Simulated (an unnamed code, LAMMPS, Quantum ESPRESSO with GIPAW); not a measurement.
# NMR parameters of a model of amorphous phosphorus-doped silica, P4Si11O32, part 3 of 3

LAMMPS, the unnamed code and Quantum ESPRESSO with GIPAW; PBE.

So far. Step 3 (Field gradients): The largest coupling is 8.9 MHz, on O35 (bridging P-O-Si).

## 5. GIPAW: job nmr

Level of this step: DFT, PBE, plane-wave PAW (pslibrary 1.0.0 recipes), scalar-relativistic, GIPAW shieldings (Quantum ESPRESSO with GIPAW).

A weak, long-wave magnetic field induces currents, and the field that they make at each nucleus is its shielding.

nmr.in

```
&inputgipaw
  job = 'nmr'
  prefix = 'x'
  tmp_dir = './tmp/'
  restart_mode = 'from_scratch'
  verbosity = 'low'
  q_gipaw = 0.01
  spline_ps = .true.
  conv_threshold = 1.0d-12
  use_nmr_macroscopic_shape = .false.
  pawproj(1) = .true.
  pawproj(2) = .true.
  pawproj(3) = .true.
/
```

Started as:

```bash
> mpirun -np 4 gipaw.x -in nmr.in > nmr.out
```

Log:

```text
[banner, memory and clock lines left out]
[a note of our patched build left out]

     Parallelizing q-star over 1 images

     IMPORTANT: XC functional enforced from input :
     Exchange-correlation= PBE
                           (   1   4   3   4   0   0   0)
     Any further DFT definition will be discarded
     Please, verify this is what you really want

     Check: negative core charge=   -0.000003
[...]
alpha_pv=     48.7278 eV

     spline_ps is .false., expect some extrapolation errors

     q-space interpolation up to    60.00 Rydberg

     GIPAW job: nmr
     NMR macroscopic correction: no
[...]
Computing the magnetic susceptibility     isolve=0    ethr=  0.1000E-11
     Starting from scratch
     k-point #    1 of     1      pool #  1

     End of magnetic susceptibility calculation

     f-sum rule (1st term):
          -241.9490          0.0618          0.1239
             0.0624       -241.9697          0.1109
             0.1263          0.1060       -241.9479

     f-sum rule (2nd term):
            -5.7219          0.0069         -0.0034
             0.0078         -5.7337         -0.0005
            -0.0026         -0.0002         -5.7351

     f-sum rule (should be  -247.7286):
          -247.6709          0.0687          0.1205
             0.0702       -247.7034          0.1104
             0.1236          0.1058       -247.6829

[... susceptibilities left out ...]
     Contributions to the NMR chemical shifts: -------------------------------

     Macroscopic shape contribution in ppm:                    0.00
             0.0000          0.0000          0.0000
             0.0000          0.0000          0.0000
             0.0000          0.0000          0.0000

     Core contribution in ppm:

     Atom  1  P   pos: (  0.557954  0.461650  0.837256)  core sigma:         908.79
     Atom  2  P   pos: (  0.698607  0.708517  0.685253)  core sigma:         908.79
     Atom  3  P   pos: (  0.232923  0.387566  0.155385)  core sigma:         908.79
     Atom  4  P   pos: (  0.121044  0.945026  0.346829)  core sigma:         908.79
     Atom  5  Si  pos: (  0.250581  0.441423  0.659794)  core sigma:         837.79
     Atom  6  Si  pos: (  0.697085  0.587439  0.204269)  core sigma:         837.79
     Atom  7  Si  pos: (  0.739820  0.182781  0.501936)  core sigma:         837.79
     Atom  8  Si  pos: (  0.234085  0.076364  0.651894)  core sigma:         837.79
     Atom  9  Si  pos: (  0.462094  0.917511  0.853824)  core sigma:         837.79
[...]
Atom 15  Si  pos: (  0.244093  0.744695  0.115694)  core sigma:         837.79
     Atom 16  O   pos: (  0.394187  0.479190  0.795841)  core sigma:         271.07
     Atom 17  O   pos: (  0.861995  0.274014  0.398186)  core sigma:         271.07
     Atom 18  O   pos: (  0.096285  0.798804  0.025538)  core sigma:         271.07
     Atom 19  O   pos: (  0.373466  0.326185  0.248187)  core sigma:         271.07
     Atom 20  O   pos: (  0.397520  0.813627  0.040290)  core sigma:         271.07
[...]
Atom 47  O   pos: (  0.208837  0.307290  0.013368)  core sigma:         271.07

     Bare contribution in ppm:

     Atom  1  P   pos: (  0.557954  0.461650  0.837256)  bare sigma:         -37.04
[...]
Atom  2  P   pos: (  0.698607  0.708517  0.685253)  bare sigma:         -38.61
[...]
Atom  3  P   pos: (  0.232923  0.387566  0.155385)  bare sigma:         -37.03
[...]
Atom  4  P   pos: (  0.121044  0.945026  0.346829)  bare sigma:         -38.04
[...]
Atom  5  Si  pos: (  0.250581  0.441423  0.659794)  bare sigma:         -23.14
[...]
Atom  6  Si  pos: (  0.697085  0.587439  0.204269)  bare sigma:         -26.48
[...]
Atom  7  Si  pos: (  0.739820  0.182781  0.501936)  bare sigma:         -25.24
[...]
Atom 23  O   pos: (  0.610167  0.304290  0.858295)  Total sigma:         131.74
[...]
O      23    anisotropy:    106.44    eta:    0.3883
[...]
Atom 24  O   pos: (  0.086306 -0.010790  0.714662)  Total sigma:         210.77
[...]
O      24    anisotropy:     78.51    eta:    0.1580
[...]
Atom 25  O   pos: (  0.099043  0.382857  0.271752)  Total sigma:         160.05
[...]
O      25    anisotropy:    102.40    eta:    0.2355
[...]
Atom 26  O   pos: (  0.849786  0.240223  0.087689)  Total sigma:         191.08
[...]
O      26    anisotropy:     84.81    eta:    0.7047
[...]
Atom 27  O   pos: (  0.249328  0.011139  0.478091)  Total sigma:         169.24
[...]
O      27    anisotropy:     88.53    eta:    0.2049
[...]
Atom 28  O   pos: (  0.972137  0.838889  0.392058)  Total sigma:         156.90
[...]
O      28    anisotropy:    105.96    eta:    0.2896
[...]
Atom 29  O   pos: (  0.383048  0.014659  0.737060)  Total sigma:         215.76
[...]
O      29    anisotropy:     88.01    eta:    0.2011
[...]
Atom 30  O   pos: (  0.582876  0.518388  0.325470)  Total sigma:         203.66
[...]
O      30    anisotropy:     72.55    eta:    0.2028
[...]
Atom 31  O   pos: (  0.571732  0.254257  0.468939)  Total sigma:         206.77
[...]
O      31    anisotropy:     79.40    eta:    0.0760
[...]
Atom 32  O   pos: (  0.362483  0.472484  0.511099)  Total sigma:         195.43
[...]
O      32    anisotropy:     88.50    eta:    0.2515
[...]
Atom 33  O   pos: (  0.113123  0.068814  0.229967)  Total sigma:         117.21
[...]
O      33    anisotropy:     88.62    eta:    0.2447
[...]
Atom 34  O   pos: (  0.721871  0.768276  0.232091)  Total sigma:         211.65
[...]
O      34    anisotropy:     49.26    eta:    0.5745
[...]
Atom 35  O   pos: (  0.267467  0.564189  0.136864)  Total sigma:         173.47
[...]
O      35    anisotropy:    113.19    eta:    0.0688
[...]
Atom 36  O   pos: (  0.858791  0.506949  0.209138)  Total sigma:         191.70
[...]
O      36    anisotropy:     72.65    eta:    0.0965
[...]
Atom 37  O   pos: (  0.117480  0.549523  0.684887)  Total sigma:         199.26
[...]
O      37    anisotropy:    109.64    eta:    0.1770
[...]
Atom 38  O   pos: (  0.228869  0.255371  0.648458)  Total sigma:         205.54
[...]
O      38    anisotropy:     96.92    eta:    0.1909
[...]
Atom 39  O   pos: (  0.727480  0.725180  0.516373)  Total sigma:         164.48
[...]
O      39    anisotropy:     83.14    eta:    0.3749
[...]
Atom 40  O   pos: (  0.913669  0.007685 -0.041279)  Total sigma:         177.79
[...]
O      40    anisotropy:     69.95    eta:    0.4259
[...]
Atom 41  O   pos: (  0.619594  0.568593  0.034623)  Total sigma:         166.97
[...]
O      41    anisotropy:     86.41    eta:    0.1772
[...]
Atom 42  O   pos: (  0.740855  0.012339  0.425814)  Total sigma:         205.08
[...]
O      42    anisotropy:     88.09    eta:    0.0976
[...]
Atom 43  O   pos: (  0.220729  0.807825  0.289849)  Total sigma:         156.53
[...]
O      43    anisotropy:     91.97    eta:    0.0886
[...]
Atom 44  O   pos: (  0.660385  0.535876  0.702561)  Total sigma:         128.39
[...]
O      44    anisotropy:     88.69    eta:    0.2794
[...]
Atom 45  O   pos: (  0.638985  0.033833 -0.009361)  Total sigma:         192.08
[...]
O      45    anisotropy:     65.63    eta:    0.4356
[...]
Atom 46  O   pos: (  0.842916  0.739654  0.771522)  Total sigma:         160.84
[...]
O      46    anisotropy:     82.69    eta:    0.2813
[...]
Atom 47  O   pos: (  0.208837  0.307290  0.013368)  Total sigma:         129.67
[...]
O      47    anisotropy:     69.35    eta:    0.1358
[...]
```

This build of gipaw.x prints that it isn't audited and that its numbers are no references by themselves.

The f-sum rule, a check on cutoff and mesh, is missed by at most 0.058 electrons on its diagonal, or 0.001 an atom. Its off-diagonal terms don't vanish on a single k-point.

## 6. NMR parameters atom by atom

To read the numbers as a spectroscopist would, each atom is sorted by its first and second neighbours.

Shifts follow from reference lines fitted to measured solids with this functional and these files. 17O: δ = (263.5 − σ) / 1.182, zero at liquid water, fitted to 7 measured sites in Al2O3, Li2SO4·H2O, MgO, Na2Si2O5 and SiO2, with a scatter of 5.0 ppm (standard error over the points kept). Those crystals were relaxed in atoms and cell by the unnamed code on the PAW set used for this model (soft_1). The σ that goes into the line is σ_iso plus the shape term of a spherical sample, 7.3 ppm here. Of the shifts, some of 17O (fitted from -8 to 109 ppm) lie beyond the fitted range, where the error can exceed the scatter.

The shieldings hold no macroscopic shape term. Neighbours count within bond cut-offs, each next neighbour once, also across a shared edge; Qn counts bridges to any network cation, and angles are those at anions between two network cations; modifiers count anions within a fixed reach (Li 2.6, Na and Ca 3.0, Sr 3.2, Ba 3.4, K 3.45 Å to O), and bonds to H stay out of an anion's mean; (×n) marks like atoms. Qn is a tetrahedron with n bridging anions; a number in brackets is a coordination number. C_Q is for 17O.

```csv
atom,surroundings,further,mean bond (Å),bridge angle (°),σ_iso (ppm),span (ppm),δ_iso (ppm),C_Q (MHz),η_Q
P1,Q4,"next 1 P, 3 Si",1.549,143,344.3,183.6,-,-,-
P2,Q4,"next 1 P, 3 Si",1.540,142,330.2,48.7,-,-,-
P3,Q3,next 3 Si,1.559,143,324.8,270.2,-,-,-
P4,Q3,next 3 Si,1.557,137,315.1,247.0,-,-,-
Si5,Q3,"next 1 P, 2 Si",1.666,153,438.4,291.0,-,-,-
Si6,Q4,"next 1 P, 3 Si",1.627,140,432.1,55.1,-,-,-
Si7,Q4,next 4 Si,1.644,153,446.0,56.2,-,-,-
Si8,Q4,"next 1 P, 3 Si",1.621,156,452.1,70.9,-,-,-
Si9,Q4,"next 1 P, 3 Si",1.633,153,446.8,97.3,-,-,-
Si10,Q4,"next 1 P, 3 Si",1.626,151,447.1,99.3,-,-,-
Si11,Si[5],"next 1 P, 4 Si",1.737,157,483.3,103.6,-,-,-
Si12,Q4,"next 1 P, 3 Si",1.636,149,444.8,40.3,-,-,-
Si13,Q4,"next 1 P, 3 Si",1.631,145,438.4,61.5,-,-,-
Si14,Q4,"next 2 P, 2 Si",1.635,141,438.7,91.0,-,-,-
Si15,Q4,"next 2 P, 2 Si",1.632,151,451.3,25.1,-,-,-
O16,bridging P-O-Si,-,1.647,146,155.0,-,85.6,-7.90,0.14
O17,bridging Si-O-Si,-,1.637,148,208.4,-,40.4,-6.94,0.13
O18,bridging Si-O-Si,-,1.612,158,209.8,-,39.3,-6.95,0.13
O19,bridging P-O-Si,-,1.626,134,163.1,-,78.8,-7.87,0.26
O20,bridging Si-O-Si,-,1.630,154,218.4,-,32.0,-7.04,0.03
O21,bridging Si-O-Si,-,1.683,162,191.4,-,54.8,-7.92,0.29
O22,bridging P-O-Si,-,1.626,155,168.9,-,73.8,-8.48,0.04
O23,bridging P-O-Si,-,1.697,155,131.7,-,105.3,-7.31,0.10
O24,bridging Si-O-Si,-,1.615,150,210.8,-,38.4,-6.46,0.35
O25,bridging P-O-Si,-,1.610,135,160.0,-,81.4,-7.70,0.41
O26,bridging Si-O-Si,-,1.645,179,191.1,-,55.1,-7.75,0.39
O27,bridging P-O-Si,-,1.607,141,169.2,-,73.6,-7.82,0.31
O28,bridging P-O-Si,-,1.624,141,156.9,-,84.0,-8.20,0.15
O29,bridging Si-O-Si,-,1.608,162,215.8,-,34.2,-6.65,0.12
O30,bridging Si-O-Si,-,1.615,155,203.7,-,44.5,-6.36,0.14
O31,bridging Si-O-Si,-,1.643,148,206.8,-,41.8,-6.75,0.10
O32,bridging Si-O-Si,-,1.635,143,195.4,-,51.4,-5.93,0.18
O33,non-bridging P-O,-,1.468,-,117.2,-,117.6,-4.62,0.17
O34,bridging Si-O-Si,-,1.634,126,211.6,-,37.7,-6.01,0.45
O35,bridging P-O-Si,-,1.616,162,173.5,-,70.0,-8.93,0.17
O36,bridging Si-O-Si,-,1.627,134,191.7,-,54.6,-5.44,0.39
O37,non-bridging Si-O,-,1.538,-,199.3,-,48.2,-3.14,0.23
O38,bridging Si-O-Si,-,1.628,171,205.5,-,42.9,-7.10,0.14
O39,bridging P-O-Si,-,1.602,143,164.5,-,77.6,-7.99,0.25
O40,bridging Si-O-Si,-,1.629,151,177.8,-,66.3,-6.81,0.10
O41,bridging P-O-Si,-,1.615,146,167.0,-,75.5,-8.25,0.19
O42,bridging Si-O-Si,-,1.628,154,205.1,-,43.2,-6.69,0.15
O43,bridging P-O-Si,-,1.623,129,156.5,-,84.3,-7.57,0.25
O44,bridging P-O-P,-,1.608,125,128.4,-,108.2,-8.46,0.54
O45,bridging Si-O-Si,-,1.636,139,192.1,-,54.3,-6.43,0.55
O46,bridging P-O-Si,-,1.610,144,160.8,-,80.7,-7.77,0.26
O47,non-bridging P-O,-,1.464,-,129.7,-,107.1,-5.09,0.12
```

Gathered by surroundings (P_Q = |C_Q| (1 + η²/3)^½):

```csv
nucleus,surroundings,atoms,scale,mean (ppm),range (ppm),mean P_Q (MHz)
29Si,Q3,1,σ_iso,438.4,-,-
29Si,Q4,9,σ_iso,444.1,432.1 to 452.1,-
29Si,Si[5],1,σ_iso,483.3,-,-
31P,Q3,2,σ_iso,319.9,315.1 to 324.8,-
31P,Q4,2,σ_iso,337.3,330.2 to 344.3,-
17O,non-bridging P-O,2,δ_iso,112.3,107.1 to 117.6,4.87
17O,bridging P-O-P,1,δ_iso,108.2,-,8.86
17O,bridging P-O-Si,12,δ_iso,80.9,70.0 to 105.3,8.05
17O,non-bridging Si-O,1,δ_iso,48.2,-,3.17
17O,bridging Si-O-Si,16,δ_iso,45.7,32.0 to 66.3,6.78
```

Simulated spectrum: 17O fast MAS, 16.4 T (94.7 MHz), central transition to second order, lines broadened by 8 ppm; rigid lattice, with dipolar and J couplings and satellite transitions left out.

δ (ppm), intensity and a bar:
```
    153.2       0.00 
    145.9       0.00 
    138.5       0.00 
    131.2       0.00 
    123.8       0.00 
    116.5       0.03 #
    109.2       0.09 ###
    101.8       0.14 ####
     94.5       0.17 #####
     87.1       0.14 ####
     79.8       0.13 ####
     72.5       0.19 ######
     65.1       0.32 ##########
     57.8       0.44 #############
     50.4       0.57 #################
     43.1       0.71 #####################
     35.8       0.75 #######################
     28.4       0.96 #############################
     22.9       1.00 ##############################
     21.1       0.99 ##############################
     13.7       0.80 ########################
      6.4       0.65 ###################
     -0.9       0.58 #################
     -8.3       0.44 #############
    -15.6       0.24 #######
    -23.0       0.12 ####
    -30.3       0.06 ##
    -37.6       0.04 #
    -45.0       0.02 #
    -52.3       0.01 
    -59.7       0.00 
    -67.0       0.00 
    -74.3       0.00 
    -81.7       0.00 
    -89.0       0.00 
    -96.4       0.00 
   -103.1       0.00
```

Well-separated maxima, weaker and overlapping ones left out (ppm: height): 22.9: 1.00.

## 7. Results

```yaml
non_bridging_anions_per_network_cation: 0.20
29si_in_q3: 1 atom, mean σ_iso 438.4 ppm
29si_in_q4: 9 atoms, mean σ_iso 444.1 ppm
29si_si_with_5_neighbours: 1 atom, mean σ_iso 483.3 ppm
31p_in_q3: 2 atoms, mean σ_iso 319.9 ppm
31p_in_q4: 2 atoms, mean σ_iso 337.3 ppm
17o_non_bridging_p_o: 2 atoms, mean δ_iso 112.3 ppm, mean P_Q 4.87 MHz
17o_bridging_p_o_p: 1 atom, mean δ_iso 108.2 ppm, mean P_Q 8.86 MHz
17o_bridging_p_o_si: 12 atoms, mean δ_iso 80.9 ppm, mean P_Q 8.05 MHz
17o_non_bridging_si_o: 1 atom, mean δ_iso 48.2 ppm, mean P_Q 3.17 MHz
17o_bridging_si_o_si: 16 atoms, mean δ_iso 45.7 ppm, mean P_Q 6.78 MHz
```

The 47 atoms fall into 10 classes of surroundings; 29Si covers σ_iso 432.1 to 483.3 ppm over Q3, Q4 and Si[5]. With no modifier, H or F in the cell, a silicon short of four bridges is a defect left by the quench, so its shift says nothing of the Qn order. The mean 31P shift (read from the shieldings) falls with the number of bridging anions, by 17 ppm per bridge from Q3 to Q4, the order on which Qn assignments rest, though with so few atoms angles weigh in as well. Non-bridging oxygens have smaller couplings than bridging ones (mean P_Q 4.3 against 7.4 MHz). Over the 9 sites of class Q4, σ_iso rises with the mean bridging angle, by 1.1 ppm for each degree (correlation +0.92). The cell shrank by 0.2 % in volume. A cell this small, quenched at 100 K/ps, samples local units but gives no reliable shares of them. In tests on four oxide crystals this set-up gave field gradients 4 to 9 % above those of a second PAW code at oxygen, and 6 % below at Al in corundum. The response used a single k-point, (¼, ¼, ¼). In tests on three oxide cells of about 25 atoms that left errors of 1 to 3.5 ppm on Si and Al, under 1 ppm on B, Li and H and 5 to 12 ppm on O (r.m.s., against a shifted 2×2×2 mesh); other nuclei were not tested. Spans missed by up to 10 ppm on Si and Al and by tens of ppm on O, so none are given for anions. With no modifier, H or F in the cell, an oxygen on one silicon alone is a defect left by the quench.

[Banner, clock, file and message-heading lines were taken out of the pw.x and gipaw.x logs.]

[Logs are printed without paths, hosts, clocks, repeated set-up lines and the standing remarks that a program may print on its own settings, such as how far it seeks lower states.]

[Hosts, paths, dates, database ids (printed as entryN), source tags and the programs' standing remarks are cut or masked in the printed files.]

[Where a shifted k mesh is named, it is that of the shielding runs; field gradients and relaxations by the unnamed code can have run on the unshifted mesh.]

[This study's Quantum ESPRESSO runs used a patched development version (8.0dev).]
